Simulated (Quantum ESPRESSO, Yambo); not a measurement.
# WSeS (2H monolayer (Janus)): G0W0 with Yambo, start to end, part 3 of 3

Aim: the G0W0 gap of WSeS (2H monolayer (Janus)) on PBE, step by step.

Quantum ESPRESSO 7.5 and Yambo 5.3.0; PBE and many-body steps on it, plane waves. Known limits of the many-body steps: not at the basis limit; exchange with frozen shells missing; no spin-orbit coupling.

So far. Step 3 (Bands along the symmetry lines): The gap is 1.695 eV, as in the run before at this level. Step 4 (Empty states on the mesh, 9×9×1 mesh, 86 bands): On this mesh the gap is 1.695 eV.

### Step 6. Screening and self-energy, 9×9×1 mesh, 86 bands, screening to 129.3 eV

Now the one-shot GW correction: screening in the RPA, then the self-energy of the levels asked for.

This step: G0W0 on PBE, plane waves, norm-conserving pseudopotentials.

gw1.in reads:

```
HF_and_locXC
gw0
dyson
ppa
em1d
rim_cut
rim_w
RandQpts= 3000000
RandGvec= 100 RL
CUTGeo= "slab z"
RandGvecW= 9 RL
EXXRLvcs= 78 Ry
VXCRLvcs= 312 Ry
Chimod= "HARTREE"
% BndsRnXp
 1 | 86 |
%
NGsBlkXp= 9.5 Ry
% LongDrXp
 1 | 1 | 0 |
%
% GbndRnge
 1 | 86 |
%
DysSolver= "n"
ExtendOut
PPAPntXp= 27.21138 eV
% QPkrange
 1 | 12 | 15 | 22 |
%
```

Run with:

```console
$ OMP_NUM_THREADS=1 mpirun -n 4 yambo -F gw1.in -J gw1 -C gw1 > gw1.log
```

Output:

```text
 Yambo, version 5.3.0

 [02] CORE Variables Setup
 =========================

  [... cell, symmetries and grids as in the set-up ...]

  [02.05] Energies & Occupations
  ==============================

  [X] === General ===
  [X] Electronic Temperature                        :  0.000000  0.000000 [eV K]
  [X] Bosonic    Temperature                        :  0.000000  0.000000 [eV K]
  [X] Finite Temperature mode                       : no
  [X] El. density                                   :  0.24556E+24 [cm-3]
  [X] Fermi Level                                   :  1.401329 [eV]

  [X] === Gaps and Widths ===
  [X] Conduction Band Min                           :  1.694716 [eV]
  [X] Valence Band Max                              :  0.000000 [eV]
  [X] Filled Bands                                  :  18
  [X] Empty Bands                                   :   19   86
  [X] Direct Gap                                    :  1.694716 [eV]
  [X] Direct Gap localized at k                     :  12
  [X] Indirect Gap                                  :  1.694716 [eV]
  [X] Indirect Gap between kpts                     :  12  12
  [X] Last valence band width                       :  1.114604 [eV]
  [X] 1st conduction band width                     :  1.200854 [eV]

 [03] Transferred momenta grid and indexing
 ==========================================

 IBZ Q-points                                      :  12
 BZ  Q-points                                      :   81

 K/Q-points units:
 rlu = crystal or reduced units; cc = cartesian coordinates; iku = interal k-units

 Q [ 1]         [rlu]:  0.000000  0.000000  0.000000
 Q [ 2]         [rlu]:  0.16272E-16  0.11111       0.0000
 Q [ 3]         [rlu]:  0.32544E-16  0.22222       0.0000
 Q [ 4]         [rlu]:  0.48816E-16  0.33333       0.0000
 Q [ 5]         [rlu]:  0.65088E-16  0.44444       0.0000
 Q [ 6]         [rlu]:  0.111111  0.111111  0.000000
 Q [ 7]         [rlu]:  0.111111  0.222222  0.000000
 Q [ 8]         [rlu]:  0.111111  0.333333  0.000000
 Q [ 9]         [rlu]:  0.111111  0.444444  0.000000
 Q [10]         [rlu]:  0.222222  0.222222  0.000000
 Q [11]         [rlu]:  0.222222  0.333333  0.000000
 Q [12]         [rlu]:  0.333333  0.333333  0.000000

 [04] Coloumb potential Random Integration (RIM)
 ===============================================

 Performing RIM of v_slab

  [04.01] RIM initialization
  ==========================

  * Diagonal components only detected *

  8 x (sBL volume)        :  0.024763 [a.u.]
  sBZ random points       :  3000000
  Points outside the sBZ  :  24000829
  RL volume               :  0.250725 [a.u.]
  Integrated volume       :  0.250716 [a.u.]

  [04.02] RIM integrals
  =====================

  Gamma point sphere radius             :  0.030794 [a.u.]
  Points outside the sphere             :  2398884
  [Int_sBZ(q=0) 1/q^2]*(Vol_sBZ)^(-1/3) =:  7.356624
                                 should be <:  7.795600

  Summary of Coulomb integrals for non-metallic bands |Q|[au] RIM/Bare

  Q [1] 0.100000E-4 0.943689 * Q [2] 0.131148 0.942781
  Q [6] 0.227154 1.006085 * Q [3] 0.262295 1.011616
  Q [7] 0.346984 1.013797 * Q [4] 0.393443 1.012521
  Q [10] 0.454309 1.010509 * Q [8] 0.472860 1.009889
  Q [5] 0.524591 1.008335 * Q [11] 0.571659 1.007178
  Q [9] 0.600994 1.006531 * Q [12] 0.681463 1.005144
  Non-periodic chartesian directions : none
  Optical renormalization            :  30.23562 [au]
  Polarizability dimension           : length

 [05] Coloumb potential CutOffslab
 =================================

 Cut directionsZ
 Slab Cutoff:Z
 Symmetry test passed : yes

 [06] Dipoles
 ============

  [06.01] Setup: observables and procedures
  =========================================

  [WARNING] [x,Vnl] slows the Dipoles computation. To neglect it rename the ns.kb_pp file

 [07] Dynamic Dielectric Matrix (PPA)
 ====================================

 [WR./gw1//ndb.pp]---------------------------------------------------------------
  Brillouin Zone Q/K grids (IBZ/BZ)                :   12   81   12   81
  RL vectors                                       :  14311 [WF]
  Coulomb cutoff potential                         : slab z
  Electronic Temperature                           :  0.000000 [K]
  Bosonic    Temperature                           :  0.000000 [K]
  PPA    diel. fun.  energies                      : Perdew, Burke & Ernzerhof(X)+Perdew, Burke & Ernzerhof(C)
  wavefunctions                                    : Perdew, Burke & Ernzerhof(X)+Perdew, Burke & Ernzerhof(C)
  Global Gauge                                     : length
  X matrix size                                    :   553
  X band range                                     :    1   86
  X e/h energy range                               : -1.000000 -1.000000 [eV]
  X Time ordering                                  : R
  X Hxc Kernel                                     : HARTREE
  X Drude frequency                                :  0.000000  0.000000
  X poles                                          :  100.0000 [o/o]
  RL vectors in the sum                            :  14311
  [r,Vnl] included                                 : yes
  Field direction                                  :  0.707107E-5  0.707107E-5   0.00000
  BZ energy Double Grid                            : no
  BZ energy DbGd points                            : 0
  BZ Q point size factor                           : -1.000000
  X Optical Averaged directions                    : none

 [08] Local Exchange-Correlation + Non-Local Fock
 ================================================

 [VXC] Plane waves :   92101
 [EXS] Plane waves :  11551

 QP @ state[ 1 ] K range:   1  12
 QP @ state[ 1 ] b range:  15  22

 [xc] Functional : Perdew, Burke & Ernzerhof(X)+Perdew, Burke & Ernzerhof(C)
 [xc] LIBXC used to calculate xc functional
  PP Number of Atomic Species                      :  3
  NLCC RL compoments                               :   92101
  PP Number of Atomic Species                      :  3
  NLCC RL compoments                               :   92101

 [xc] E_xc :  -21.65879 [Ha]
      E_xc :  -43.31758 [Ry]

  Local XC kind (lXC) : Perdew, Burke & Ernzerhof(X)+Perdew, Burke & Ernzerhof(C)
  Non-Local XC kind (nlXC) : Hartree-Fock

  Corrections @ K [1] :  [eV]
 <15|nlXC|15> = -16.10940  0.35267E-17 <15|lXC|15> = -12.49014  0.000000
 <16|nlXC|16> = -17.56133  0.24529E-17 <16|lXC|16> = -15.71264  0.000000
 <17|nlXC|17> = -17.56134 -0.15074E-16 <17|lXC|17> = -15.71264  0.37763E-15
 <18|nlXC|18> = -15.27474 -0.38146E-17 <18|lXC|18> = -14.39151  0.18882E-15
 <19|nlXC|19> = -10.71163  0.12442E-17 <19|lXC|19> = -15.18025  0.18882E-15
 <20|nlXC|20> = -10.71163  0.14295E-17 <20|lXC|20> = -15.18025 -0.47204E-15
 <21|nlXC|21> = -12.11636  0.19211E-17 <21|lXC|21> = -15.57041  0.000000
 <22|nlXC|22> = -12.11636  0.81343E-18 <22|lXC|22> = -15.57041 -0.94408E-16

  Corrections @ K [2] :  [eV]
 <15|nlXC|15> = -16.88130 -0.12386E-16 <15|lXC|15> = -13.60563 -0.70806E-16
 <16|nlXC|16> = -17.62962  0.60582E-17 <16|lXC|16> = -15.56666  0.18882E-15
[...]
Corrections @ K [3] :  [eV]
[...]
Corrections @ K [4] :  [eV]
[...]
Corrections @ K [5] :  [eV]
[...]
[... 6 further k-points ...]
  Corrections @ K [12] :  [eV]
[...]
<18|nlXC|18> = -15.63498  0.14573E-17 <18|lXC|18> = -15.15088 -0.94408E-16
 <19|nlXC|19> = -12.05567  0.38247E-18 <19|lXC|19> = -16.23513 -0.47204E-15
 <20|nlXC|20> = -9.551623 -0.82493E-18 <20|lXC|20> = -14.34941 -0.94408E-16
 <21|nlXC|21> = -11.17291  0.46204E-18 <21|lXC|21> = -16.36733 -0.94408E-16
 <22|nlXC|22> = -10.96398 -0.14937E-18 <22|lXC|22> = -16.87660  0.94408E-16

  [08.01] Hartree-Fock occupations report
  =======================================

  [Hartree-Fock] === General ===
  [Hartree-Fock] Electronic Temperature             :  0.000000  0.000000 [eV K]
  [Hartree-Fock] Bosonic    Temperature             :  0.000000  0.000000 [eV K]
  [Hartree-Fock] Finite Temperature mode            : no
  [Hartree-Fock] El. density                        :  0.24556E+24 [cm-3]
  [Hartree-Fock] Fermi Level                        :  1.401329 [eV]

  [Hartree-Fock] === Gaps and Widths ===
  [Hartree-Fock] Conduction Band Min                :  5.756480 [eV]
  [Hartree-Fock] Valence Band Max                   : -0.484106 [eV]
  [Hartree-Fock] Filled Bands                       :  18
  [Hartree-Fock] Empty Bands                        :   19   86
  [Hartree-Fock] Direct Gap                         :  6.358280 [eV]
  [Hartree-Fock] Direct Gap localized at k          :  12
  [Hartree-Fock] Indirect Gap                       :  6.240586 [eV]
  [Hartree-Fock] Indirect Gap between kpts          :  12   6
  [Hartree-Fock] Last valence band width            :  2.133644 [eV]
  [Hartree-Fock] 1st conduction band width          :  1.991432 [eV]

 [09] Dyson equation: Newton solver
 ==================================

  [09.01] RIM-W interpolation
  ===========================

  [WARNING] RIM-W works only for 2D semiconductors with slab cutoff
  Found compatible q grid: 2D
  q_min[ 1 ]:  0.11111      0.14395E-11   0.0000     [rlu]
   0.111111  0.055556  0.000000 [iku]
  q_min[ 2 ]:  0.16272E-16  0.11111       0.0000     [rlu]
   0.39444E-11  0.11111       0.0000     [iku]
  G-vectors :   9
  G-vectors loaded:   61
  Number of interpolated frequencies:  2

  Evaluating coefficients q = 0
  Evaluating coefficients q = 0

  [09.02] RIM-W integrals
  =======================

  8 x (sBL volume)        :  0.024763 [a.u.]
  sBZ random points       :  3000000
  Points outside the sBZ  :  24000829
  RL volume               :  0.250725 [a.u.]
  Integrated volume       :  0.250716 [a.u.]

  [09.03] RIM integrals
  =====================

  Comparison between head Wc = W - v averages: < Wc > [au] RIM-W/RIM

   < -Wc [Q = 1] > 0.281824E-1 0.418626E-4 * < -Wc [Q = 2] > 0.005301 0.005187
   < -Wc [Q = 3] > 0.001113 0.001097 * < -Wc [Q = 4] > 0.404390E-3 0.400920E-3
   < -Wc [Q = 5] > 0.190510E-3 0.189456E-3 * < -Wc [Q = 6] > 0.001573 0.001546
   < -Wc [Q = 7] > 0.557144E-3 0.551672E-3 * < -Wc [Q = 8] > 0.251234E-3 0.249748E-3
   < -Wc [Q = 9] > 0.132161E-3 0.131617E-3 * < -Wc [Q = 10] > 0.279449E-3 0.277769E-3
   < -Wc [Q = 11] > 0.151975E-3 0.151371E-3 * < -Wc [Q = 12] > 0.937492E-4 0.934803E-4

  Comparison between head Wc = W - v averages: < Wc > [au] RIM-W/RIM

   < -Wc [G = 1,G`=0] > 0.281824E-1 0.418626E-4 * < -Wc [G = 2,G`=0] >-0.001316 0.000000
   < -Wc [G = 3,G`=0] >-0.001316 0.000000 * < -Wc [G = 4,G`=0] >-0.103804E-4  0.00000
   < -Wc [G = 5,G`=0] >-0.103808E-4  0.00000 * < -Wc [G = 6,G`=0] > 0.102177E-3  0.00000
   < -Wc [G = 7,G`=0] > 0.102177E-3  0.00000 * < -Wc [G = 8,G`=0] >-0.118003E-4  0.00000
   < -Wc [G = 9,G`=0] >-0.118002E-4  0.00000

 [10] G0W0 (W PPA)
 =================

 [  GW  ] Bands range     :    1   86
 [GW/PPA] G damping       :  0.100000 [eV]

 QP @ state[ 1 ] K range:   1  12
 QP @ state[ 1 ] b range:  15  22

  Sc/G bands                                       :    1   86
  Sc/G damping                                     :  0.100000 ev
  Sc bands terminator                              : no
  Sx RL components                                 :  11551

  QP @ state[ 1 ] K range                          :   1  12
  QP @ state[ 1 ] b range                          :  15  22
  GF energies kind                                 : Perdew, Burke & Ernzerhof(X)+Perdew, Burke & Ernzerhof(C)
  GF WF`s kind                                     : Perdew, Burke & Ernzerhof(X)+Perdew, Burke & Ernzerhof(C)
  Xs energies kind                                 : Perdew, Burke & Ernzerhof(X)+Perdew, Burke & Ernzerhof(C)
  Xs WF`s kind                                     : Perdew, Burke & Ernzerhof(X)+Perdew, Burke & Ernzerhof(C)

 [14] Game Over & Game summary
```

Numbers from this step:

```
G0W0 gap on the mesh                         : 2.653 eV
starting gap on the mesh                     : 1.695 eV
k of the valence top                         : 0.3333, 0.3333, 0
k of the conduction bottom                   : 0.1111, 0.2222, 0
least direct G0W0 gap on the computed points : 2.778 eV
Z at the valence top                         : 0.7641
Z at the conduction bottom                   : 0.7686
```

The gap on the mesh goes from 1.69 eV to 2.65 eV, a correction of +0.96 eV.

Limits: finite bands, cutoff and mesh; exchange with frozen shells missing; no spin-orbit coupling. v1 is the top filled band, c1 the lowest empty one. The levels before and after the correction (eV, zero at the valence-band top of each column):

```
           conduction bottom  valence top
Kohn-Sham               1.69         0.00
     G0W0               2.65         0.00
```

```
                        level  energy (eV)
Kohn-Sham  (0.111 0.222 0) v3       -1.941
Kohn-Sham  (0.111 0.222 0) v2       -1.521
Kohn-Sham  (0.111 0.222 0) v1       -0.759
Kohn-Sham  (0.111 0.222 0) c1        1.891
Kohn-Sham  (0.111 0.222 0) c2        2.557
Kohn-Sham  (0.111 0.222 0) c3        3.006
Kohn-Sham  (0.333 0.333 0) v3       -3.238
Kohn-Sham  (0.333 0.333 0) v2       -2.305
Kohn-Sham  (0.333 0.333 0) v1        0.000
Kohn-Sham  (0.333 0.333 0) c1        1.695
Kohn-Sham  (0.333 0.333 0) c2        3.099
Kohn-Sham  (0.333 0.333 0) c3        3.738
     G0W0  (0.111 0.222 0) v3       -2.487
     G0W0  (0.111 0.222 0) v2       -2.321
     G0W0  (0.111 0.222 0) v1       -0.880
     G0W0  (0.111 0.222 0) c1        2.653
     G0W0  (0.111 0.222 0) c2        3.526
     G0W0  (0.111 0.222 0) c3        4.018
     G0W0  (0.333 0.333 0) v3       -4.100
     G0W0  (0.333 0.333 0) v2       -3.009
     G0W0  (0.333 0.333 0) v1        0.000
     G0W0  (0.333 0.333 0) c1        2.778
     G0W0  (0.333 0.333 0) c2        4.069
     G0W0  (0.333 0.333 0) c3        4.757
```

### Step 7. Where the time went

Times are wall times on the hardware named with each run, good to a factor of about two.

```
                          step    time  memory (GiB)
                  ground state    34 s          0.58
bands along the symmetry lines    13 s          0.41
      empty states on the mesh    33 s          0.65
```

### Step 8. Results

- PBE gap: 1.69 eV, direct
- G0W0 gap on the mesh: 2.65 eV
- GW settings: 9×9×1 mesh, 86 bands, screening to 129.3 eV, Godby-Needs plasmon pole
- known limits: not at the basis limit; exchange with frozen shells missing; no spin-orbit coupling

**Reading.** G0W0 moves the gap on the mesh from 1.69 eV to 2.65 eV (+0.96 eV), with Z of 0.76 and 0.77 at the edges. G0W0 makes the gap indirect: the least direct gap computed is 2.78 eV. The dearest step here is «screening and self-energy». Against experiment, by G0W0@PBE: the direct gap of 2.78 eV lies +0.94 eV from the measured 1.84 eV (exciton, 300 K, 2024). An exciton line or allowed optical edge lies below the quasiparticle gap by the binding energy; a forbidden edge can push the onset above it. The computed sheet is free-standing; a substrate or cover screens it further and lowers both gap and binding, while the exciton line moves little. The calculation has static nuclei and no excitons; a measured gap holds zero-point and thermal motion, which mostly lowers it. A miss this large is more than these effects usually give: the weak screening of a free sheet binds excitons tightly, and optical edges lie far under the quasiparticle gap. With atoms this heavy the missing spin-orbit coupling can matter too. Bands and cutoff are finite, so the gap is not at the basis limit. The miss can reach some tenths of an eV and take either sign; the mesh is an error of its own. The norm-conserving file of at least one element keeps a d shell over frozen s and p shells of the same row. Exchange with those shells is missing from the self-energy, an error of 0.3 to 0.9 eV in cases checked, whose sign depends on which edge lies on those atoms.

[Paths, hosts, dates, memory and timing lines, banners, echoed tables and standing remarks are left out of the program output.]

[Logs are printed without paths, hosts, clocks, repeated set-up lines and the standing remarks that a program may print on its own settings, such as how far it seeks lower states.]

[Runs of the session that timed out or met a known fault of the program may be left out.]

[Hosts, paths, dates, database ids (printed as entryN), source tags and the programs' standing remarks are cut or masked in the printed files.]
